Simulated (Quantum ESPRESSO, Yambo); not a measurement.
An input for Yambo 5.3.0 (TeWS (1T monolayer (Janus))):

```
HF_and_locXC
gw0
dyson
ppa
em1d
rim_cut
rim_w
RandQpts= 3000000
RandGvec= 100 RL
CUTGeo= "slab z"
RandGvecW= 9 RL
EXXRLvcs= 88 Ry
VXCRLvcs= 352 Ry
Chimod= "HARTREE"
% BndsRnXp
 1 | 78 |
%
NGsBlkXp= 3.5 Ry
% LongDrXp
 1 | 1 | 0 |
%
% GbndRnge
 1 | 78 |
%
DysSolver= "n"
ExtendOut
PPAPntXp= 27.21138 eV
% QPkrange
 7 | 7 | 41 | 48 |
 5 | 5 | 41 | 48 |
 1 | 1 | 41 | 48 |
%
```

```sh
OMP_NUM_THREADS=1 mpirun -n 4 yambo -F gw5.in -J gw5 -C gw5 > gw5.log
```

The stored states that it reads are on a 6×6×1 mesh. The cell holds 3 atoms: 1 W, 1 S and 1 Te. Cell: a = 3.330 Å, b = 3.330 Å, c = 16.000 Å, α = 90.0°, β = 90.0°, γ = 120.0°. Vacuum lies along c.

Q: Estimate wall time and host memory on 4 MPI ranks of Arm Neoverse V2, shared host.

It took 3.3 min; on shared hardware allow 98 s to 6.6 min. Peak host memory was 7.2 GiB.

The screening grows as filled bands × empty bands × pairs of k points, times the square of the screening basis for the matrix.

[Paths, hosts, dates, memory and timing lines, banners, echoed tables and standing remarks are left out of the program output.]

[Logs are printed without paths, hosts, clocks, repeated set-up lines and the standing remarks that a program may print on its own settings, such as how far it seeks lower states.]

[Runs of the session that timed out or met a known fault of the program may be left out.]

[Hosts, paths, dates, database ids (printed as entryN), source tags and the programs' standing remarks are cut or masked in the printed files.]

[This study's Quantum ESPRESSO runs used version 7.5.]
